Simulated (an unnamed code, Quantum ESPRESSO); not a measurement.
# OsRu in the Bh ordering: electron–phonon coupling with Quantum ESPRESSO, part 4 of 6

Each step names its level of theory.

So far, highest frequency, solved or plainly interpolated (cm⁻¹): step 4 (phonons and couplings with ph.x: Gaussian smearing of 0.2 eV) 257. The relaxed cell has a = 2.708, c = 4.283 Å (conventional setting).

The structure was built from a prototype and need not be the compound's stable phase.

## 6. Second program, linear response: Gaussian smearing of 0.2 eV

Level of this step: DFT PBEsol, scalar-relativistic, plane waves, GBRV ultrasoft pseudopotentials (Quantum ESPRESSO).

ph.x gives each mode's frequency and linewidth; λ of a mode follows from Gaussian double-delta sums over the k mesh, here at four widths.

File ph.in:

```
phonons and couplings
&INPUTPH
  prefix          = 'x'
  outdir          = './tmp'
  tr2_ph          = 1.0d-15
  fildyn          = 'x.dyn'
  fildvscf        = 'dvscf'
  ldisp           = .true.
  nq1             = 2
  nq2             = 2
  nq3             = 2
  electron_phonon = 'simple'
  el_ph_ngauss    = 0
  el_ph_sigma     = 0.00734986
  el_ph_nsigma    = 4
  alpha_mix(1)    = 0.5
  amass(1)        = 190.23
  amass(2)        = 101.07
/
```

The run is started by

```bash
OMP_NUM_THREADS=1 mpirun -n 4 ph.x -nk 4 -in ph.in > ph.x.log
```

Output:

```text
[banner, memory and clock lines left out]
Program PHONON v.7.5

     ./tmp/x.save/

     IMPORTANT: XC functional enforced from input :
     Exchange-correlation= PBESOL
                           (   1   4  10   8   0   0   0)
     Any further DFT definition will be discarded
     Please, verify this is what you really want

     G-vector sticks info

     Check: negative core charge=   -0.000001

     negative rho (up, down):  2.016E-01 0.000E+00
     Reading collected, re-writing distributed wavefunctions in ./tmp/

     Dynamical matrices for ( 2, 2, 2)  uniform grid of q-points
     (   4 q-points):
       N         xq(1)         xq(2)         xq(3)
       1   0.000000000   0.000000000   0.000000000
       2   0.000000000   0.000000000  -0.316225311
       3   0.000000619  -0.577350269   0.000000000
       4   0.000000619  -0.577350269  -0.316225311

     Number and degeneracy of irreps per q-point
       N         xq(1)         xq(2)         xq(3)   N irreps
Eigenvectors exchange needed    1    3
Eigenvectors exchange needed    3    4
       1   0.000000000   0.000000000   0.000000000       4
        2   2   1   1
       2   0.000000000   0.000000000  -0.316225311       4
        1   1   2   2
       3   0.000000619  -0.577350269   0.000000000       6
     No degeneracy
       4   0.000000619  -0.577350269  -0.316225311       6
     No degeneracy

     Saving dvscf to file. Distribute only q points, not irreducible representations.

     Calculation of q =    0.0000000   0.0000000   0.0000000

     phonons and couplings

     bravais-lattice index     =            0
     lattice parameter (alat)  =       5.1183  a.u.
     unit-cell volume          =     183.6025 (a.u.)^3
     number of atoms/cell      =            2
     number of atomic types    =            2
     kinetic-energy cut-off    =      35.0000  Ry
     charge density cut-off    =     280.0000  Ry
     convergence threshold     =      1.0E-15
     beta                      =       0.5000
     number of iterations used =            4
     Exchange-correlation= PBESOL
                           (   1   4  10   8   0   0   0)

     celldm(1)=    5.11829  celldm(2)=    0.00000  celldm(3)=    0.00000
     celldm(4)=    0.00000  celldm(5)=    0.00000  celldm(6)=    0.00000

     crystal axes: (cart. coord. in units of alat)
               a(1) = (  1.0000  0.0000  0.0000 )
               a(2) = ( -0.5000  0.8660  0.0000 )
               a(3) = (  0.0000  0.0000  1.5812 )

     reciprocal axes: (cart. coord. in units 2 pi/alat)
               b(1) = (  1.0000  0.5774 -0.0000 )
               b(2) = ( -0.0000  1.1547  0.0000 )
               b(3) = (  0.0000 -0.0000  0.6325 )

     Atoms inside the unit cell:

     Cartesian axes

     site n.  atom      mass           positions (alat units)
        1  Os    190.2300   tau(    1) = (   -0.00000    0.57735    0.39529  )
        2  Ru    101.0700   tau(    2) = (    0.50000    0.28868    1.18586  )

     Computing dynamical matrix for
                    q = (   0.0000000   0.0000000   0.0000000 )

      7 Sym.Ops. (with q -> -q+G )

     G cutoff =  185.8010  (  14581 G-vectors)     FFT grid: ( 27, 27, 48)
     G cutoff =   92.9005  (   5131 G-vectors)  smooth grid: ( 20, 20, 32)

     number of k points=    48  Gaussian smearing, width (Ry)=  0.0147

     PseudoPot. # 1 for Os read from file:
     ./pseudo/Os.upf
     Pseudo is Ultrasoft + core correction, Zval = 16.0
     Using radial grid of  983 points,  8 beta functions with:
                l(1) =   0
                l(2) =   0
                l(3) =   1
                l(4) =   1
                l(5) =   2
                l(6) =   2
                l(7) =   3
                l(8) =   3
     Q(r) pseudized with  8 coefficients,  rinner =    1.150   1.150   1.150
                                                       1.150   1.150   1.150
                                                       1.150

     PseudoPot. # 2 for Ru read from file:
     ./pseudo/Ru.upf
     Pseudo is Ultrasoft + core correction, Zval = 16.0
     Using radial grid of  967 points,  6 beta functions with:
                l(1) =   0
                l(2) =   0
                l(3) =   1
                l(4) =   1
                l(5) =   2
                l(6) =   2
     Q(r) pseudized with  8 coefficients,  rinner =    1.300   1.300   1.300
                                                       1.300   1.300

     Mode symmetry, C_3h (-6)   point group:

     Atomic displacements:
     There are    4 irreducible representations

     Representation     1      2 modes -  To be done

     Representation     2      2 modes -  To be done

     Representation     3      1 modes -  To be done

     Representation     4      1 modes -  To be done

     Alpha used in Ewald sum =   2.6000

     negative rho (up, down):  2.016E-01 0.000E+00

     Representation #   1 modes #   1   2

     Self-consistent Calculation

     Pert. #  1: Fermi energy shift (Ry) =     5.7824E-19    -1.8808E-37
     Pert. #  2: Fermi energy shift (Ry) =     2.8912E-19    -6.2693E-38

      thresh= 1.000E-02 alpha_mix =  0.500 |ddv_scf|^2 =  9.657E-06

     Pert. #  1: Fermi energy shift (Ry) =    -1.0842E-19     1.4694E-39
     Pert. #  2: Fermi energy shift (Ry) =    -1.2649E-19     4.8979E-40

      thresh= 3.108E-04 alpha_mix =  0.500 |ddv_scf|^2 =  2.601E-07

     Pert. #  1: Fermi energy shift (Ry) =    -2.8912E-19     1.4694E-39
     Pert. #  2: Fermi energy shift (Ry) =    -1.8070E-20     4.8979E-40

      thresh= 5.100E-05 alpha_mix =  0.500 |ddv_scf|^2 =  5.189E-09

     Pert. #  1: Fermi energy shift (Ry) =    -2.8912E-19     9.1835E-41
     Pert. #  2: Fermi energy shift (Ry) =    -3.2526E-19     3.0612E-41

      thresh= 7.203E-06 alpha_mix =  0.500 |ddv_scf|^2 =  1.078E-10

     Pert. #  1: Fermi energy shift (Ry) =    -3.0719E-19    -1.5306E-41
     Pert. #  2: Fermi energy shift (Ry) =     5.4210E-20    -7.6530E-42

      thresh= 1.038E-06 alpha_mix =  0.500 |ddv_scf|^2 =  3.890E-12

     Pert. #  1: Fermi energy shift (Ry) =    -2.8912E-19     5.7397E-42
     Pert. #  2: Fermi energy shift (Ry) =    -9.0350E-20     1.9132E-42

      thresh= 1.972E-07 alpha_mix =  0.500 |ddv_scf|^2 =  4.053E-14

     Pert. #  1: Fermi energy shift (Ry) =    -4.5175E-19     0.0000E+00
     Pert. #  2: Fermi energy shift (Ry) =    -1.9877E-19     0.0000E+00

      thresh= 2.013E-08 alpha_mix =  0.500 |ddv_scf|^2 =  4.492E-15

     Pert. #  1: Fermi energy shift (Ry) =    -2.8912E-19     0.0000E+00
     Pert. #  2: Fermi energy shift (Ry) =    -9.0350E-20     0.0000E+00

      thresh= 6.702E-09 alpha_mix =  0.500 |ddv_scf|^2 =  1.046E-16

     End of self-consistent calculation

[...]
atomic species   valence    mass     pseudopotential
     Os               16.00   190.23000     Os( 1.00)
     Ru               16.00   101.07000     Ru( 1.00)

      6 Sym. Ops. (no inversion) found

   Cartesian axes

     site n.     atom                  positions (alat units)
         1        Os     tau(   1) = (  -0.0000006   0.5773503   0.3952878  )
         2        Ru     tau(   2) = (   0.4999997   0.2886757   1.1858633  )

     number of k points=   272  Gaussian smearing, width (Ry)=  0.0147

     Number of k-points >= 100: set verbosity='high' to print them.

     Dense  grid:    14581 G-vectors     FFT dimensions: (  27,  27,  48)

     Smooth grid:     5131 G-vectors     FFT dimensions: (  20,  20,  32)

     Check: negative core charge=   -0.000001

     The potential is recalculated from file :
     ./tmp/_ph0/x.q_4/x.save/charge-density

     negative rho (up, down):  2.016E-01 0.000E+00
     Starting wfcs are   26 atomic wfcs

     Band Structure Calculation
     Davidson diagonalization with overlap

     ethr =  3.13E-11,  avg # of iterations = 12.1

     End of band structure calculation

     Number of k-points >= 100: set verbosity='high' to print the bands.

     the Fermi energy is    25.2392 ev

     Writing config to output data dir ./tmp/_ph0/x.q_4/x.save/ :
     XML data file

     phonons and couplings

     bravais-lattice index     =            0
     lattice parameter (alat)  =       5.1183  a.u.
     unit-cell volume          =     183.6025 (a.u.)^3
     number of atoms/cell      =            2
     number of atomic types    =            2
     kinetic-energy cut-off    =      35.0000  Ry
     charge density cut-off    =     280.0000  Ry
     convergence threshold     =      1.0E-15
     beta                      =       0.5000
     number of iterations used =            4
     Exchange-correlation= PBESOL
                           (   1   4  10   8   0   0   0)

     celldm(1)=    5.11829  celldm(2)=    0.00000  celldm(3)=    0.00000
     celldm(4)=    0.00000  celldm(5)=    0.00000  celldm(6)=    0.00000

     crystal axes: (cart. coord. in units of alat)
               a(1) = (  1.0000  0.0000  0.0000 )
               a(2) = ( -0.5000  0.8660  0.0000 )
               a(3) = (  0.0000  0.0000  1.5812 )

     reciprocal axes: (cart. coord. in units 2 pi/alat)
               b(1) = (  1.0000  0.5774 -0.0000 )
               b(2) = ( -0.0000  1.1547  0.0000 )
               b(3) = (  0.0000 -0.0000  0.6325 )

     Atoms inside the unit cell:

     Cartesian axes

     site n.  atom      mass           positions (alat units)
        1  Os    190.2300   tau(    1) = (   -0.00000    0.57735    0.39529  )
        2  Ru    101.0700   tau(    2) = (    0.50000    0.28868    1.18586  )

     Computing dynamical matrix for
                    q = (   0.0000006  -0.5773503  -0.3162253 )

      3 Sym.Ops. (with q -> -q+G )

     G cutoff =  185.8010  (  14581 G-vectors)     FFT grid: ( 27, 27, 48)
     G cutoff =   92.9005  (   5131 G-vectors)  smooth grid: ( 20, 20, 32)

     number of k points=   272  Gaussian smearing, width (Ry)=  0.0147

     PseudoPot. # 1 for Os read from file:
     ./pseudo/Os.upf
     Pseudo is Ultrasoft + core correction, Zval = 16.0
     Using radial grid of  983 points,  8 beta functions with:
[...]
l(7) =   3
                l(8) =   3
     Q(r) pseudized with  8 coefficients,  rinner =    1.150   1.150   1.150
                                                       1.150   1.150   1.150
                                                       1.150

     PseudoPot. # 2 for Ru read from file:
     ./pseudo/Ru.upf
     Pseudo is Ultrasoft + core correction, Zval = 16.0
     Using radial grid of  967 points,  6 beta functions with:
                l(1) =   0
                l(2) =   0
                l(3) =   1
                l(4) =   1
                l(5) =   2
                l(6) =   2
     Q(r) pseudized with  8 coefficients,  rinner =    1.300   1.300   1.300
                                                       1.300   1.300

     Atomic displacements:
     There are    6 irreducible representations

     Representation     1      1 modes -  To be done

     Representation     2      1 modes -  To be done

     Representation     3      1 modes -  To be done

     Representation     4      1 modes -  To be done

     Representation     5      1 modes -  To be done

     Representation     6      1 modes -  To be done

     Alpha used in Ewald sum =   2.6000

     negative rho (up, down):  2.016E-01 0.000E+00

     Representation #   1 mode #   1

     Self-consistent Calculation

[...]
End of self-consistent calculation

     Convergence has been achieved

     Representation #   2 mode #   2

     Self-consistent Calculation

[...]
End of self-consistent calculation

     Convergence has been achieved

     Representation #   3 mode #   3

     Self-consistent Calculation

[...]
End of self-consistent calculation

     Convergence has been achieved

     Representation #   4 mode #   4

     Self-consistent Calculation

[...]
End of self-consistent calculation

     Convergence has been achieved

     Representation #   5 mode #   5

     Self-consistent Calculation

[...]
End of self-consistent calculation

     Convergence has been achieved

     Representation #   6 mode #   6

     Self-consistent Calculation

[...]
thresh= 3.690E-04 alpha_mix =  0.500 |ddv_scf|^2 =  5.798E-06

      thresh= 2.408E-04 alpha_mix =  0.500 |ddv_scf|^2 =  5.606E-08

      thresh= 2.368E-05 alpha_mix =  0.500 |ddv_scf|^2 =  5.599E-09

      thresh= 7.483E-06 alpha_mix =  0.500 |ddv_scf|^2 =  1.578E-11

      thresh= 3.972E-07 alpha_mix =  0.500 |ddv_scf|^2 =  3.708E-13

      thresh= 6.089E-08 alpha_mix =  0.500 |ddv_scf|^2 =  1.781E-14

      thresh= 1.335E-08 alpha_mix =  0.500 |ddv_scf|^2 =  4.645E-15

      thresh= 6.815E-09 alpha_mix =  0.500 |ddv_scf|^2 =  3.566E-16

     End of self-consistent calculation

     Convergence has been achieved

     Number of q in the star =    3
     List of q in the star:
          1   0.000000619  -0.577350269  -0.316225311
          2  -0.500000310   0.288674598  -0.316225311
          3   0.499999690   0.288675671  -0.316225311

     Diagonalizing the dynamical matrix

     q = (    0.000000619  -0.577350269  -0.316225311 )

 **************************************************************************
     freq (    1) =       4.317819 [THz] =     144.026941 [cm-1]
     freq (    2) =       4.324900 [THz] =     144.263121 [cm-1]
     freq (    3) =       4.418345 [THz] =     147.380120 [cm-1]
     freq (    4) =       6.135905 [THz] =     204.671776 [cm-1]
     freq (    5) =       7.671490 [THz] =     255.893354 [cm-1]
     freq (    6) =       7.729836 [THz] =     257.839583 [cm-1]
 **************************************************************************

     Gaussian Broadening:   0.007 Ry, ngauss=   0
     DOS = 12.723190 states/spin/Ry/Unit Cell at Ef= 25.255237 eV
     double delta at Ef =  0.304062
[...]
Gaussian Broadening:   0.015 Ry, ngauss=   0
     DOS =  8.975050 states/spin/Ry/Unit Cell at Ef= 25.239243 eV
     double delta at Ef = 35.233778
[...]
Gaussian Broadening:   0.022 Ry, ngauss=   0
     DOS =  9.233745 states/spin/Ry/Unit Cell at Ef= 25.248831 eV
     double delta at Ef = 87.505148
[...]
lambda(    5)=  0.0200   gamma=   10.39 GHz
     lambda(    6)=  0.0475   gamma=   25.00 GHz

     Gaussian Broadening:   0.029 Ry, ngauss=   0
     DOS =  9.362923 states/spin/Ry/Unit Cell at Ef= 25.267564 eV
     double delta at Ef =114.421462
     lambda(    1)=  0.0536   gamma=    8.93 GHz
     lambda(    2)=  0.0865   gamma=   14.46 GHz
     lambda(    3)=  0.1576   gamma=   27.51 GHz
     lambda(    4)=  0.0609   gamma=   20.51 GHz
     lambda(    5)=  0.0297   gamma=   15.64 GHz
     lambda(    6)=  0.0596   gamma=   31.85 GHz
```

This step gave:

```
highest frequency, solved or plainly interpolated : 257.8 cm⁻¹
omega log against width                           : 20.71, 20.48, 20.48, 20.55 meV, at widths 0.1 to 0.4 eV
```

As ph.x prints them, no sum rule imposed; at the zone centre the sum is no linewidth. Double-delta sums:

| q1 | q2 | q3 | star | mode | omega (meV) | lambda_q, sigma 0.1 eV | lambda_q, sigma 0.2 eV | lambda_q, sigma 0.3 eV | lambda_q, sigma 0.4 eV | half width at sigma 0.2 (meV) |
| --- | --- | --- | --- | --- | --- | --- | --- | --- | --- | --- |
| 0 | 0 | 0 | 1 | 1 | -0.4756 | 0 | 0 | 0 | 0 | 0 |
| 0 | 0 | 0 | 1 | 2 | -0.4756 | 0 | 0 | 0 | 0 | 0 |
| 0 | 0 | 0 | 1 | 3 | -0.4591 | 0 | 0 | 0 | 0 | 0 |
| 0 | 0 | 0 | 1 | 4 | 22.48 | 0.2908 | 0.2554 | 0.1958 | 0.1566 | 0.2676 |
| 0 | 0 | 0 | 1 | 5 | 22.48 | 0.2908 | 0.2554 | 0.1958 | 0.1566 | 0.2676 |
| 0 | 0 | 0 | 1 | 6 | 31.2 | 0.0862 | 0.0434 | 0.0301 | 0.0268 | 0.08759 |
| 0 | 0 | -0.5 | 1 | 1 | 13.16 | 0 | 0.0117 | 0.0294 | 0.0386 | 0.004218 |
| 0 | 0 | -0.5 | 1 | 2 | 13.16 | 0 | 0.0117 | 0.0294 | 0.0386 | 0.004218 |
| 0 | 0 | -0.5 | 1 | 3 | 18.08 | 0 | 0.0139 | 0.0369 | 0.0482 | 0.009429 |
| 0 | 0 | -0.5 | 1 | 4 | 18.08 | 0 | 0.0139 | 0.0369 | 0.0482 | 0.009429 |
| 0 | 0 | -0.5 | 1 | 5 | 21.22 | 0 | 0.0011 | 0.0051 | 0.0128 | 0.001075 |
| 0 | 0 | -0.5 | 1 | 6 | 28.64 | 0 | 0.0017 | 0.0064 | 0.0122 | 0.002854 |
| 0 | -0.5 | 0 | 3 | 1 | 15.14 | 0.0607 | 0.0384 | 0.0701 | 0.095 | 0.01828 |
| 0 | -0.5 | 0 | 3 | 2 | 16.4 | 1.052 | 0.6276 | 0.4322 | 0.3343 | 0.3498 |
| 0 | -0.5 | 0 | 3 | 3 | 20.79 | 0.5807 | 0.346 | 0.2988 | 0.2748 | 0.3098 |
| 0 | -0.5 | 0 | 3 | 4 | 23.55 | 0.7168 | 0.412 | 0.2753 | 0.2075 | 0.4736 |
| 0 | -0.5 | 0 | 3 | 5 | 25.65 | 0.0897 | 0.0615 | 0.0837 | 0.089 | 0.08383 |
| 0 | -0.5 | 0 | 3 | 6 | 28.83 | 0.4544 | 0.2292 | 0.1706 | 0.1583 | 0.3946 |
| 0 | -0.5 | -0.5 | 3 | 1 | 17.86 | 1.00e-4 | 0.0236 | 0.0456 | 0.0536 | 0.01563 |
| 0 | -0.5 | -0.5 | 3 | 2 | 17.89 | 1.00e-4 | 0.0288 | 0.0726 | 0.0865 | 0.01907 |
| 0 | -0.5 | -0.5 | 3 | 3 | 18.27 | 3.00e-4 | 0.0816 | 0.1509 | 0.1576 | 0.05649 |
| 0 | -0.5 | -0.5 | 3 | 4 | 25.38 | 1.00e-4 | 0.0205 | 0.0514 | 0.0609 | 0.0273 |
| 0 | -0.5 | -0.5 | 3 | 5 | 31.73 | 1.00e-4 | 0.0078 | 0.02 | 0.0297 | 0.01634 |
| 0 | -0.5 | -0.5 | 3 | 6 | 31.97 | 2.00e-4 | 0.021 | 0.0475 | 0.0596 | 0.04454 |

Mean over the q mesh without its centre; few wavevectors enter, so none of the widths can be taken as converged. Coupling constant λ, lambda against Gaussian width:

| Gaussian width (eV) | coupling constant λ, lambda |
| --- | --- |
| 0.100 | 1.27 |
| 0.200 | 0.821 |
| 0.300 | 0.757 |
| 0.400 | 0.717 |

λ runs from 1.27 at 0.1 eV to 0.717 at 0.4 eV.

(Part 4 of 6 ends here.)

[Logs are printed without paths, hosts, clocks, repeated set-up lines and the standing remarks that a program may print on its own settings, such as how far it seeks lower states.]

[Hosts, paths, dates, database ids (printed as entryN), source tags and the programs' standing remarks are cut or masked in the printed files.]
